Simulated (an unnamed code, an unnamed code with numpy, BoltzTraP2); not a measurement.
# Strain and the band edges of NaCuH2 (invented, alpha-NaFeO2 type), part 2 of 2

Wanted: volume and shear deformation potentials of NaCuH2 (invented, alpha-NaFeO2 type), with elastic constants from the same runs. The cell was relaxed beforehand at this level; its volume lies 18.6 % under that of the starting entry.

unnamed code; DFT PBE, scalar-relativistic, plane waves, PAW.

So far. Step 5 (Strained cell: uniform, -0.5 %): The pressure is 0.86 GPa.

## Step 9: Strained cell: along z, -0.5 %

The input, input.yaml:

```yaml
crystal:
  lattice:
    - [1.4979782077, 0.8648581214, 5.0394573174]
    - [-1.4979782077, 0.8648581214, 5.0394573174]
    - [0.0, -1.7297162429, 5.0394573174]
  atoms:
    - { symbol: Na, position: [1.0, 0.0, 0.0] }
    - { symbol: Cu, position: [0.5, 0.5, 0.5] }
    - { symbol: H, position: [0.2280021787, 0.2280021787, 0.2280021787] }
    - { symbol: H, position: [0.7719978213, 0.7719978213, 0.7719978213] }
kpoints:
  mp_grid: { grid: [9, 9, 9] }
hamiltonian:
  xc: pbe
scf:
  occupations: { method: gaussian, width: 0.01 }
  n_extra_bands: 7
output:
  forces: true
  stress: true
  eigenvalues: true
  eigenstates:
    kpoints:
      - [-0.149579504, 0.399203991, 0.399203991]
      - [0.399203991, -0.149579504, 0.399203991]
      - [0.399203991, 0.399203991, -0.149579504]
      - [0.0, 0.0, 0.0]
      - [0.0, -0.349395337, 0.349395337]
      - [-0.349395337, 0.0, 0.349395337]
      - [-0.349395337, 0.349395337, 0.0]
      - [0.000875649, -0.255722016, 0.256674629]
      - [0.000875649, 0.256674629, -0.255722016]
      - [-0.255722016, 0.000875649, 0.256674629]
      - [0.256674629, 0.000875649, -0.255722016]
      - [-0.255722016, 0.256674629, 0.000875649]
      - [0.256674629, -0.255722016, 0.000875649]
  write_potential: true
  volumetric_format: npy
relax:
  adjacent_minimum: "off"
  f_tol: 0.002
  max_steps: 30
```

Launch:

```console
$ dft run input.yaml --threads 2 --pin off --max-ram 5120MiB --backend cpu --events-out ev --progress --plain --runs-dir out
```

The job ended after 2.2 s (2 threads of Arm Neoverse V2, shared host; peak memory 0.35 GiB; 4.1 s of CPU time).

From the run's Fermi level; bands 1 to 15 are filled. Levels at the listed points:

| k1 | k2 | k3 | band 13 (eV) | band 14 (eV) | band 15 (eV) | band 16 (eV) | band 17 (eV) | band 18 (eV) |
| --- | --- | --- | --- | --- | --- | --- | --- | --- |
| -0.1496 | 0.3992 | 0.3992 | -2.925 | -2.413 | -1.01 | 0.6445 | 2.187 | 7.901 |
| 0.3992 | -0.1496 | 0.3992 | -2.925 | -2.413 | -1.01 | 0.6445 | 2.187 | 7.901 |
| 0.3992 | 0.3992 | -0.1496 | -2.925 | -2.413 | -1.01 | 0.6445 | 2.187 | 7.901 |
| 0 | 0 | 0 | -3.107 | -2.779 | -2.779 | 0.7289 | 8.835 | 10.54 |
| 0 | -0.3494 | 0.3494 | -3.046 | -1.456 | -1.054 | 0.6178 | 2.554 | 3.949 |
| -0.3494 | 0 | 0.3494 | -3.046 | -1.456 | -1.054 | 0.6178 | 2.554 | 3.949 |
| -0.3494 | 0.3494 | 0 | -3.046 | -1.456 | -1.054 | 0.6178 | 2.554 | 3.949 |
| 9.00e-4 | -0.2557 | 0.2567 | -3.12 | -2.168 | -0.5617 | 1.901 | 2.947 | 4.011 |
| 9.00e-4 | 0.2567 | -0.2557 | -3.12 | -2.168 | -0.5617 | 1.901 | 2.947 | 4.011 |
| -0.2557 | 9.00e-4 | 0.2567 | -3.12 | -2.168 | -0.5617 | 1.901 | 2.947 | 4.011 |
| 0.2567 | 9.00e-4 | -0.2557 | -3.12 | -2.168 | -0.5617 | 1.901 | 2.947 | 4.011 |
| -0.2557 | 0.2567 | 9.00e-4 | -3.12 | -2.168 | -0.5617 | 1.901 | 2.947 | 4.011 |
| 0.2567 | -0.2557 | 9.00e-4 | -3.12 | -2.168 | -0.5617 | 1.901 | 2.947 | 4.011 |

## Step 10: Deformation potentials

Levels of different cells share no zero. Differences between bands need none; single edges are taken against a deep semicore band.

This step: DFT PBE, scalar-relativistic, plane waves, PAW (unnamed code with numpy post-processing).

This step gave:

- modulus for uniform scaling (Voigt): 55.9 GPa
- conduction volume potential: -3.59 eV, from the deepest semicore band
- valence volume potential: -2.279 eV, from the deepest semicore band
- longitudinal constants: 64.9, 64.9, 123.6 GPa, along x, y and z of the run's Cartesian frame, ions relaxed
- effective acoustic potentials: 4.34, 3.24 eV, electrons and holes, as the scattering model takes them: the volume part, with a shear part where a uniaxial potential or b and d were obtained; below cubic symmetry the r.m.s. over the strain directions that were run, each counted once
- bulk modulus: 55.7 GPa
- volume deformation potential of the gap: -1.311 eV, dE_gap/dlnV
- pressure coefficient of the gap: 27.1 meV/GPa

Central differences at +-0.005; hydro per unit volume strain; mean over a degenerate set; potential at the nuclei: smooth potential under a Gaussian of 0.2 Å, mean over atoms; neither reference gives absolute potentials. Deformation, by row:

| strain | band | point | kx (Å⁻¹) | ky (Å⁻¹) | kz (Å⁻¹) | dE/d(strain), from the electrostatic potential at the nuclei (eV) | the same from the deepest semicore band (eV) | lowest branch less the mean (eV) | highest branch less the mean (eV) |
| --- | --- | --- | --- | --- | --- | --- | --- | --- | --- |
| hydro | conduction | (0.15,0.6,0.6) | 0.946 | 0.546 | -0.559 | - | -2.739 | - | - |
| hydro | conduction | Γ | 0 | 0 | 0 | - | -3.7 | - | - |
| hydro | conduction | (0,-0.65,-0.35) | 0.733 | 1.152 | -0.414 | - | -3.59 | - | - |
| hydro | valence | Γ-S_0 0.75 | 0.538 | -0.93 | 0.001 | - | -2.279 | - | - |
| xx | conduction | (0.15,0.6,0.6) | 0.946 | 0.546 | -0.559 | - | -5.211 | - | - |
| xx | conduction | (0.15,0.6,0.6) | 0 | -1.093 | -0.559 | - | -0.227 | - | - |
| xx | conduction | Γ | 0 | 0 | 0 | - | 0.921 | - | - |
| xx | conduction | (0,-0.65,-0.35) | 0.733 | 1.152 | -0.414 | - | -6.141 | - | - |
| xx | conduction | (0,-0.65,-0.35) | 0.632 | 1.211 | 0.414 | - | -5.726 | - | - |
| xx | valence | Γ-S_0 0.75 | 0.538 | -0.93 | 0.001 | - | -0.031 | - | - |
| xx | valence | Γ-S_0 0.75 | -0.536 | 0.931 | 0.001 | - | 0.016 | - | - |
| xx | valence | Γ-S_0 0.75 | -1.075 | -0.001 | 0.001 | - | -6.937 | - | - |
| zz | conduction | (0.15,0.6,0.6) | 0.946 | 0.546 | -0.559 | - | -1.127 | - | - |
| zz | conduction | Γ | 0 | 0 | 0 | - | -12.93 | - | - |
| zz | conduction | (0,-0.65,-0.35) | 0.733 | 1.152 | -0.414 | - | 1.238 | - | - |
| zz | valence | Γ-S_0 0.75 | 0.538 | -0.93 | 0.001 | - | -2.234 | - | - |

One per cent more volume, by uniform scaling, moves the gap of 1.20 eV by -13 meV.

## Step 11: Summary of results

```json
{
 "modulus for uniform scaling (Voigt)": "55.9 GPa",
 "conduction volume potential": "-3.59 eV, from the deepest semicore band",
 "valence volume potential": "-2.279 eV, from the deepest semicore band",
 "longitudinal constants": "64.9, 64.9, 123.6 GPa, along x, y and z of the run's Cartesian frame, ions relaxed",
 "effective acoustic potentials": "4.34, 3.24 eV, electrons and holes, as the scattering model takes them: the volume part, with a shear part where a uniaxial potential or b and d were obtained; below cubic symmetry the r.m.s. over the strain directions that were run, each counted once",
 "bulk modulus": "55.7 GPa",
 "volume deformation potential of the gap": "-1.311 eV, dE_gap/dlnV",
 "pressure coefficient of the gap": "27.1 meV/GPa"
}
```

The gap changes by -1.31 eV per unit of uniform volume strain, and by 27 meV per GPa of hydrostatic pressure. Uniform shrinking of the cell opens the gap. Pressure strains the axes unevenly, so the pressure coefficient follows from the strain along each axis and is not the volume potential over the bulk modulus. Differences between bands need no reference. Shifts of a single edge depend on the reference, and the one used here is not absolute. The structure was built on a prototype and is not known to exist; its stability against other structures was not tested. A zone-centre mode is imaginary: this structure is unstable and would distort. An elastic constant combination is negative: this structure is mechanically unstable. Below cubic symmetry pressure strains the axes unequally, so the pressure coefficient is built from the potentials along the axes and differs from −a/B.

[Launcher and loader lines and one remark on files are left out of these logs.]

[Logs are printed without paths, hosts, clocks, repeated set-up lines and the standing remarks that a program may print on its own settings, such as how far it seeks lower states.]

[Hosts, paths, dates, database ids (printed as entryN), source tags and the programs' standing remarks are cut or masked in the printed files.]
